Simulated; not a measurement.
## Na3TaO4: complex band structure

A new crystal, Na3TaO4: structure, gap and complex bands. It is built by putting Na for Cu, O for S in the TaCu3S4 structure of space group P-43m, with the volume rescaled by atomic radii. The parent structure comes from the Materials Project.

Program: an electronic-structure code. Level of theory: PBE DFT, plane waves, PAW files, in the first sound run; inputs show where later runs differ. Results are calculated unless marked as measured.

Report form: the programs' logs are mostly left out.

The structure was built from a prototype and need not be the compound's stable phase.

**1. The starting structure**

Symmetry: P-43m, No. 215, cubic system. The conventional cell has a = 5.428 Å, b = 5.428 Å, c = 5.428 Å, α = 90.00°, β = 90.00°, γ = 90.00°. Nearest to Ta lie 4 O at 2.28 Å. Na has 4 O at 2.33 Å nearest. O has 1 Ta at 2.28 Å and 3 Na at 2.33 Å nearest. It derives from TaCu3S4. Na for Cu, O for S in the TaCu3S4 structure of space group P-43m. Farther neighbours and most contacts between anions are not listed.

**2. Relaxing the new crystal**

The substituted atoms don't fit the parent's cell, so cell and atoms relax together. A small smearing keeps the run stable in case the gap closes on the way.

File input.yaml:

```yaml
crystal:
  lattice:
    - [5.428125903, 0.0, 0.0]
    - [0.0, 5.428125903, 0.0]
    - [0.0, 0.0, 5.428125903]
  atoms:
    - { symbol: Ta, position: [0.0, 0.0, 0.0] }
    - { symbol: Na, position: [0.0, 0.0, 0.5] }
    - { symbol: Na, position: [0.0, 0.5, 0.0] }
    - { symbol: Na, position: [0.5, 0.0, 0.0] }
    - { symbol: O, position: [0.24285306, 0.75714694, 0.75714694] }
    - { symbol: O, position: [0.75714694, 0.75714694, 0.24285306] }
    - { symbol: O, position: [0.75714694, 0.24285306, 0.75714694] }
    - { symbol: O, position: [0.24285306, 0.24285306, 0.24285306] }
kpoints:
  mp_grid: { grid: [4, 4, 4] }
scf:
  occupations: { method: gaussian, width: 0.03 }
hamiltonian:
  xc: pbe
output:
  forces: true
  stress: true
relax:
  f_tol: 0.02
  max_steps: 60
  cell: {}
```

Command:

```sh
> dft run input.yaml --threads 2 --pin off --max-ram 4096MiB --backend cpu --events-out ev --progress --plain --runs-dir out
```

Elapsed: 34 s, on 2 threads of Arm Neoverse V2, shared host; peak memory 0.45 GiB; 66 s of CPU time.

Step by step:

```csv
step,energy less that of the first step (eV),largest force component (eV/Å),pressure (GPa),volume (Å³)
1,0.0000,3.7462,-9.28,159.94
2,-4.8546,3.1565,-4.53,158.40
3,-7.8118,0.8080,6.75,158.22
4,-8.7702,1.0420,7.52,182.60
5,-9.1171,0.2623,-1.06,205.69
6,-9.1304,0.0013,-0.07,204.65
7,-9.1312,0.0005,0.00,204.19
8*,-9.4043,0.0000,1.75,204.19
9,-9.4673,0.0114,0.76,215.17
10,-9.4656,0.0142,0.12,223.73
11,-9.4626,0.0003,0.00,224.81
12*,-9.5129,0.0005,0.06,224.81
13,-9.5118,0.0001,0.00,225.71
14*,-9.5129,0.0002,0.00,225.71
```

Relaxation steps marked * repeat the geometry before them on a plane-wave basis chosen anew for their cell, so energy and pressure can jump there.

Forces are held to the 24 operations that the run works with; a distortion that breaks them can't arise in this run.

```csv
cell as run,before,after,change
a (Å),5.428,6.089,+12.2 %
b (Å),5.428,6.089,+12.2 %
c (Å),5.428,6.089,+12.2 %
volume (Å³/atom),19.99,28.21,+41.1 %
```

The atoms that moved most (Å, as changes of fractional coordinates times the final cell):

```csv
atom,dx,dy,dz,length
O5,-0.403,0.403,0.403,0.698
O6,0.403,0.403,-0.403,0.698
O7,0.403,-0.403,0.403,0.698
O8,-0.403,-0.403,-0.403,0.698
```

This step gave:

| Item | Value |
| --- | --- |
| free energy | -16667.8965 eV |
| Fermi energy | 0.8851 eV |
| pressure | 0.003640 GPa |

The largest force component on a free atom ends at 1.6e-4 eV/Å.

**3. Band edges**

The energy window and the wavevectors of the next steps follow from the band edges, so these are searched first, off the mesh as well.

File input.yaml:

```yaml
crystal:
  lattice:
    - [6.0886286758, 0.0, 0.0]
    - [0.0, 6.0886286758, 0.0]
    - [0.0, 0.0, 6.0886286758]
  atoms:
    - { symbol: Ta, position: [0.0, 0.0, 0.0] }
    - { symbol: Na, position: [0.0, 0.0, 0.5] }
    - { symbol: Na, position: [0.0, 0.5, 0.0] }
    - { symbol: Na, position: [0.5, 0.0, 0.0] }
    - { symbol: O, position: [0.1766544087, 0.8233455913, 0.8233455913] }
    - { symbol: O, position: [0.8233455913, 0.8233455913, 0.1766544087] }
    - { symbol: O, position: [0.8233455913, 0.1766544087, 0.8233455913] }
    - { symbol: O, position: [0.1766544087, 0.1766544087, 0.1766544087] }
kpoints:
  mp_grid: { grid: [4, 4, 4] }
  band_path: { path: [VBM, CBM], npoints: 30 }
scf:
  occupations: { method: fixed }
hamiltonian:
  xc: pbe
output:
  eigenvalues: true
  write_potential: true
  write_density: true
  volumetric_format: npy
  elf: true
```

The job ended after 24 s (2 threads; peak memory 0.48 GiB; 47 s of CPU time).

This step gave:

| Quantity | Value |
| --- | --- |
| free energy | -16667.8969 eV |
| Fermi energy | -0.9698 eV |
| gap on the k-mesh | 3.708 eV |
| gap on path | 3.708 eV, by band count; negative where bands overlap |
| direct gap on path | 3.780 eV |
| edge places on path | 0, 0.7297 1/A along the path |

Electronic bands along the path, in eV, zero at the Fermi level (highest filled level under fixed occupations); v1 is the highest filled band, c1 the lowest empty one:

```csv
point,v4,v3,v2,v1,c1,c2,c3,c4
VBM,-0.44,-0.08,-0.08,0.00,5.75,5.96,6.31,6.31
halfway,-0.37,-0.08,-0.07,-0.03,4.38,6.20,6.23,6.57
CBM,-0.30,-0.07,-0.07,-0.07,3.71,6.25,6.25,6.79
```

ELF in the ac plane at fractional y = 0.000, with atoms of Ta and Na within 0.2 Å of it. It is the smooth field of the valence electrons, not physical close to the nuclei.

Ten even steps from '_' (0.00) to '@' (0.67), each cell a mean:
```
++@@**::::__--%%**####__..::--@@%%
@@##--==++::__++%%##::__--++--++@@
----==####==____::..__..**%%**----
..--**%%%%++..________--##%%%%++::
..::++##**++::________--++##**--..
____..::----..________::----..____
%%++..________________________::##
**%%==______________________..####
==%%++______________________::%%**
%%##::________________________++%%
==..__..::::__________..::..____--
__..--++++==::________--++++==::__
..--**%%##++::________--**%%##++::
..::++%%%%++..________::##%%##==::
##++--++**--__::++==....++**==--**
@@@@++::--....##%%%%++__::----##@@
..@@##....__==%%==**%%__....--@@++
```
Columns run along a (6.1 Å), rows up along c (6.1 Å). Atoms in or near the plane, at fractional coordinates: Ta at (0.00, 0.00), Na at (0.00, 0.50), Na at (0.50, 0.00).

Valence density in the ac plane at fractional y = 0.000, with atoms of Ta and Na within 0.2 Å of it. It is the smooth field of the valence electrons, not physical close to the nuclei.

Values in e/Å³, 9 rows by 16 columns, each cell a mean:
```
 4  3  1  0  0  0  1  5  7  2  0  0  0  0  2  3
 1  0  0  0  0  0  0  0  0  0  0  0  0  0  0  0
 0  0  0  0  0  0  0  0  0  0  0  0  0  0  0  0
 4  1  0  0  0  0  0  0  0  0  0  0  0  0  0  3
15  5  0  0  0  0  0  0  0  0  0  0  0  0  1 10
 1  0  0  0  0  0  0  0  0  0  0  0  0  0  0  1
 0  0  0  0  0  0  0  0  0  0  0  0  0  0  0  0
 1  1  0  0  0  0  0  0  0  0  0  0  0  0  1  1
 4  4  1  0  0  0  1  9 12  4  0  0  0  0  2  4
```
Columns run along a (6.1 Å), rows up along c (6.1 Å). Atoms in or near the plane, at fractional coordinates: Ta at (0.00, 0.00), Na at (0.00, 0.50), Na at (0.50, 0.00).

Electrostatic potential energy in the ac plane at fractional y = 0.000, with atoms of Ta and Na within 0.2 Å of it. With pseudopotentials it is smooth inside the atoms' cores, unlike the true potential.

Ten even steps from '_' (-65 eV) to '@' (5 eV), each cell a mean:
```
__..++%%@@@@%%==__..**@@@@@@##==__
--++##@@@@@@@@%%**##%%@@@@@@%%**==
####%%@@@@@@@@@@@@@@@@@@@@@@@@%%##
%%@@@@@@@@@@@@@@@@@@@@@@@@@@@@@@@@
@@@@@@@@@@@@@@@@@@@@@@@@@@@@@@@@@@
@@@@@@@@@@@@@@@@@@@@@@@@@@@@@@@@@@
**##@@@@@@@@@@@@@@@@@@@@@@@@@@%%**
__==%%@@@@@@@@@@@@@@@@@@@@@@@@##..
__--%%@@@@@@@@@@@@@@@@@@@@@@@@**__
--**%%@@@@@@@@@@@@@@@@@@@@@@@@%%==
%%%%@@@@@@@@@@@@@@@@@@@@@@@@@@@@%%
@@@@@@@@@@@@@@@@@@@@@@@@@@@@@@@@@@
@@@@@@@@@@@@@@@@@@@@@@@@@@@@@@@@@@
%%%%@@@@@@@@@@@@@@@@@@@@@@@@@@@@%%
++**%%@@@@@@@@%%%%%%@@@@@@@@%%##++
..--**%%@@@@%%**--==##@@@@@@##++..
__..++%%@@@@%%--____**@@@@%%##--__
```
Columns run along a (6.1 Å; values clipped at the 3rd and 97th percentile), rows up along c (6.1 Å). Atoms in or near the plane, at fractional coordinates: Ta at (0.00, 0.00), Na at (0.00, 0.50), Na at (0.50, 0.00).

The searched edges give 3.71 eV, as on the mesh.

**4. Decaying states in the gap**

This step: PBE DFT, plane waves, PAW files; complex bands by layer matching along the plane's normal.

The same crystal is laid in a cell whose first two vectors span the (001) plane (indices of the standard conventional cell, whose axes can be ordered otherwise than in the bulk input). At fixed energy and wavevector in the plane the solver finds all kz, real and complex. A few wavevectors are listed, (0, 0) and (0, -0.5) in units of the plane's reciprocal vectors; the slowest state needn't be among them.

Changes to input.yaml since step 3:

```diff
@@ -2,5 +2,5 @@
   lattice:
-    - [6.0886286758, 0.0, 0.0]
-    - [0.0, 6.0886286758, 0.0]
-    - [0.0, 0.0, 6.0886286758]
+    - [6.088628676, 0.0, 0.0]
+    - [0.0, 6.088628676, 0.0]
+    - [0.0, 0.0, 6.088628676]
   atoms:
@@ -16,3 +16,2 @@
   mp_grid: { grid: [4, 4, 4] }
-  band_path: { path: [VBM, CBM], npoints: 30 }
 scf:
@@ -23,5 +22,6 @@
   eigenvalues: true
-  write_potential: true
-  write_density: true
-  volumetric_format: npy
-  elf: true
+  transmission:
+    leads: [[0, 0]]
+    kpoints: [[0.0, 0.0], [0.0, -0.5]]
+    e_range: [-1.0, 4.71]
+    de: 0.14
```

The job ended after 79 s (2 threads; peak memory 1 GiB).

Numbers from this step:

```
level to which the leads are filled                       : 1.854 eV from the Fermi level
decay constant at the filling level, zone centre          : 0.5220 Å⁻¹
decay constant at the filling level, slowest listed point : 0.522 Å⁻¹
```

K parallel (0, 0); values up to 1.5 1/Å, a degenerate pair printed once or twice; energies at which all values exceed this have no row. The Im kz of the slowest decaying states by energy, zero at the highest filled level on the SCF mesh:

```csv
energy (eV),decay 1 (Å⁻¹),decay 2 (Å⁻¹),decay 3 (Å⁻¹),decay 4 (Å⁻¹)
-1.00,0.505,0.662,0.662,0.665
-0.72,0.441,0.589,0.589,0.622
-0.44,0.219,0.363,0.363,0.534
-0.16,0.253,0.302,0.302,0.343
-0.02,0.249,0.249,0.293,0.433
0.12,0.467,0.486,0.612,0.612
0.40,0.543,0.602,0.840,0.840
0.68,0.565,0.671,0.904,0.904
0.96,0.568,0.715,0.923,0.924
1.24,0.560,0.745,0.917,0.941
1.52,0.545,0.765,0.916,0.954
1.80,0.522,0.778,0.914,0.964
2.08,0.493,0.786,0.911,0.970
2.36,0.458,0.788,0.906,0.973
2.64,0.416,0.787,0.900,0.973
2.92,0.364,0.781,0.893,0.972
3.20,0.298,0.772,0.886,0.968
3.48,0.203,0.758,0.881,0.957
3.76,0.741,0.890,0.903,0.955
4.04,0.720,0.872,0.946,0.946
4.32,0.694,0.845,0.936,0.936
4.60,0.662,0.815,0.924,0.924
```

K parallel (0, -0.5); values up to 1.5 1/Å, a degenerate pair printed once or twice; energies at which all values exceed this have no row. The Im kz of the slowest decaying states by energy, zero at the highest filled level on the SCF mesh:

```csv
energy (eV),decay 1 (Å⁻¹),decay 2 (Å⁻¹),decay 3 (Å⁻¹),decay 4 (Å⁻¹)
-1.00,0.519,0.548,0.654,0.712
-0.72,0.441,0.447,0.556,0.678
-0.44,0.0708,0.0862,0.601,0.822
-0.16,0.200,0.365,0.390,0.407
-0.02,0.213,0.381,0.482,0.773
0.12,0.481,0.507,0.529,0.629
0.40,0.582,0.637,0.747,0.801
0.68,0.608,0.712,0.767,0.864
0.96,0.617,0.761,0.784,0.871
1.24,0.617,0.795,0.796,0.876
1.52,0.609,0.803,0.820,0.876
1.80,0.597,0.804,0.839,0.874
2.08,0.579,0.801,0.851,0.868
2.36,0.558,0.792,0.860,1.00
2.64,0.533,0.779,0.854,0.860
2.92,0.503,0.760,0.841,0.861
3.20,0.468,0.735,0.828,0.858
3.48,0.427,0.703,0.812,0.851
3.76,0.379,0.665,0.794,0.840
4.04,0.320,0.618,0.775,0.826
4.32,0.242,0.562,0.753,0.808
4.60,0.109,0.493,0.730,0.785
```

At the listed wavevectors the last open channel is at -0.02 eV and the next at +3.76 eV on the grid. At +1.80 eV, the grid energy nearest the filling level (the middle of the gap on the SCF mesh), the slowest state at the listed wavevectors decays with κ = 0.522 Å⁻¹, its amplitude falling by e over 1.9 Å. Through 1 nm of this crystal that state's transmission falls by exp(−2 × 0.522 Å⁻¹ × 10 Å) = 2.9e-5.

**5. Band edges at another level**

This step: PBEsol DFT, plane waves, PAW files.

The edges again with PBEsol, at the same atoms.

Changes to input.yaml since step 4:

```diff
@@ -2,5 +2,5 @@
   lattice:
-    - [6.088628676, 0.0, 0.0]
-    - [0.0, 6.088628676, 0.0]
-    - [0.0, 0.0, 6.088628676]
+    - [6.0886286758, 0.0, 0.0]
+    - [0.0, 6.0886286758, 0.0]
+    - [0.0, 0.0, 6.0886286758]
   atoms:
@@ -16,2 +16,3 @@
   mp_grid: { grid: [4, 4, 4] }
+  band_path: { path: [VBM, CBM], npoints: 30 }
 scf:
@@ -19,9 +20,4 @@
 hamiltonian:
-  xc: pbe
+  xc: pbesol
 output:
   eigenvalues: true
-  transmission:
-    leads: [[0, 0]]
-    kpoints: [[0.0, 0.0], [0.0, -0.5]]
-    e_range: [-1.0, 4.71]
-    de: 0.14
```

It took 23 s on 2 threads; peak memory 0.46 GiB; 45 s of CPU time.

Numbers from this step:

```
free energy        : -16483.6223 eV
Fermi energy       : -1.026 eV
gap on the k-mesh  : 3.805 eV
gap on path        : 3.805 eV, by band count; negative where bands overlap
direct gap on path : 3.874 eV
```

Electronic bands along the path, in eV, zero at the Fermi level (highest filled level under fixed occupations); v1 is the highest filled band, c1 the lowest empty one:

```csv
point,v4,v3,v2,v1,c1,c2,c3,c4
VBM,-0.43,-0.07,-0.07,0.00,5.77,6.07,6.43,6.43
halfway,-0.37,-0.07,-0.07,-0.03,4.48,6.22,6.26,6.58
CBM,-0.30,-0.07,-0.07,-0.07,3.80,6.25,6.25,6.79
```

The searched edges give 3.80 eV, as on the mesh.

For the gap on the k-mesh, step 3 gave 3.71 eV; this run, with PBEsol, gives 3.80 eV.

**6. Complex bands at another level**

This step: PBEsol DFT, plane waves, PAW files; complex bands by layer matching along the plane's normal.

The complex bands at that level, over its own gap, at (0, 0) and (0, -0.5).

Changes to input.yaml since step 5:

```diff
@@ -2,5 +2,5 @@
   lattice:
-    - [6.0886286758, 0.0, 0.0]
-    - [0.0, 6.0886286758, 0.0]
-    - [0.0, 0.0, 6.0886286758]
+    - [6.088628676, 0.0, 0.0]
+    - [0.0, 6.088628676, 0.0]
+    - [0.0, 0.0, 6.088628676]
   atoms:
@@ -16,3 +16,2 @@
   mp_grid: { grid: [4, 4, 4] }
-  band_path: { path: [VBM, CBM], npoints: 30 }
 scf:
@@ -23 +22,6 @@
   eigenvalues: true
+  transmission:
+    leads: [[0, 0]]
+    kpoints: [[0.0, 0.0], [0.0, -0.5]]
+    e_range: [-1.0, 4.8]
+    de: 0.15
```

Run time: 76 s. Hardware: 2 threads; peak memory 1 GiB.

Numbers from this step:

| Item | Value |
| --- | --- |
| level to which the leads are filled | 1.902 eV from the Fermi level |
| decay constant at the filling level, zone centre | 0.5269 Å⁻¹ |
| decay constant at the filling level, slowest listed point | 0.5269 Å⁻¹ |

K parallel (0, 0); values up to 1.5 1/Å, a degenerate pair printed once or twice; energies at which all values exceed this have no row. Im kz of the slowest decaying states against energy, zero at the highest filled level on the SCF mesh:

```csv
energy (eV),decay 1 (Å⁻¹),decay 2 (Å⁻¹),decay 3 (Å⁻¹),decay 4 (Å⁻¹)
-1.00,0.507,0.668,0.668,0.672
-0.70,0.435,0.585,0.585,0.624
-0.40,0.0899,0.281,0.281,0.521
-0.10,0.235,0.235,0.391,0.842
0.05,0.404,0.465,0.490,0.490
0.20,0.510,0.522,0.708,0.708
0.50,0.557,0.635,0.886,0.886
0.65,0.567,0.669,0.911,0.911
0.95,0.574,0.718,0.926,0.933
1.25,0.566,0.750,0.920,0.951
1.55,0.550,0.771,0.920,0.964
1.85,0.527,0.784,0.917,0.974
2.15,0.497,0.791,0.913,0.980
2.45,0.459,0.793,0.907,0.982
2.75,0.414,0.790,0.900,0.982
3.05,0.357,0.783,0.892,0.980
3.20,0.323,0.777,0.888,0.978
3.50,0.234,0.763,0.882,0.967
3.80,0.0299,0.745,0.886,0.914
4.10,0.721,0.873,0.955,0.955
4.40,0.693,0.843,0.944,0.944
4.70,0.658,0.810,0.932,0.932
```

K parallel (0, -0.5); values up to 1.5 1/Å, a degenerate pair printed once or twice; energies at which all values exceed this have no row. Table of Im kz of the slowest decaying states by energy, zero at the highest filled level on the SCF mesh:

```csv
energy (eV),decay 1 (Å⁻¹),decay 2 (Å⁻¹),decay 3 (Å⁻¹),decay 4 (Å⁻¹)
-1.00,0.522,0.556,0.660,0.719
-0.70,0.434,0.445,0.549,0.680
-0.55,0.313,0.329,0.414,0.644
-0.25,0.245,0.327,0.368,0.499
-0.10,0.250,0.316,0.445,0.821
0.05,0.361,0.399,0.509,0.535
0.20,0.542,0.553,0.621,0.704
0.35,0.576,0.621,0.757,0.768
0.65,0.608,0.709,0.777,0.869
0.80,0.615,0.739,0.787,0.874
1.10,0.621,0.783,0.803,0.880
1.25,0.620,0.800,0.809,0.882
1.55,0.612,0.817,0.826,0.882
1.70,0.606,0.819,0.836,0.880
2.00,0.590,0.818,0.851,0.875
2.15,0.580,0.815,0.857,0.872
2.45,0.557,0.806,0.863,1.01
2.60,0.544,0.800,0.862,1.01
2.90,0.513,0.782,0.848,0.864
3.05,0.496,0.771,0.841,0.863
3.35,0.457,0.744,0.825,0.857
3.50,0.435,0.728,0.816,0.853
3.80,0.385,0.690,0.797,0.841
3.95,0.355,0.667,0.787,0.834
4.25,0.284,0.615,0.765,0.816
4.40,0.238,0.585,0.753,0.805
4.70,0.0803,0.514,0.728,0.778
```

At the listed wavevectors the last open channel is at -0.10 eV and the next at +3.95 eV on the grid. At +1.85 eV, the grid energy nearest the filling level (the middle of the gap on the SCF mesh), the slowest state at the listed wavevectors decays with κ = 0.527 Å⁻¹, its amplitude falling by e over 1.9 Å; the first such run, plane (001), gave 0.522 Å⁻¹.

(Continued in part 2 of 2.)

[Logs are printed without paths, hosts, clocks, repeated set-up lines and the standing remarks that a program may print on its own settings, such as how far it seeks lower states.]

[Hosts, paths, dates, database ids (printed as entryN), source tags and the programs' standing remarks are cut or masked in the printed files.]

[New means built here by substitution; the compound itself may be known and measured.]
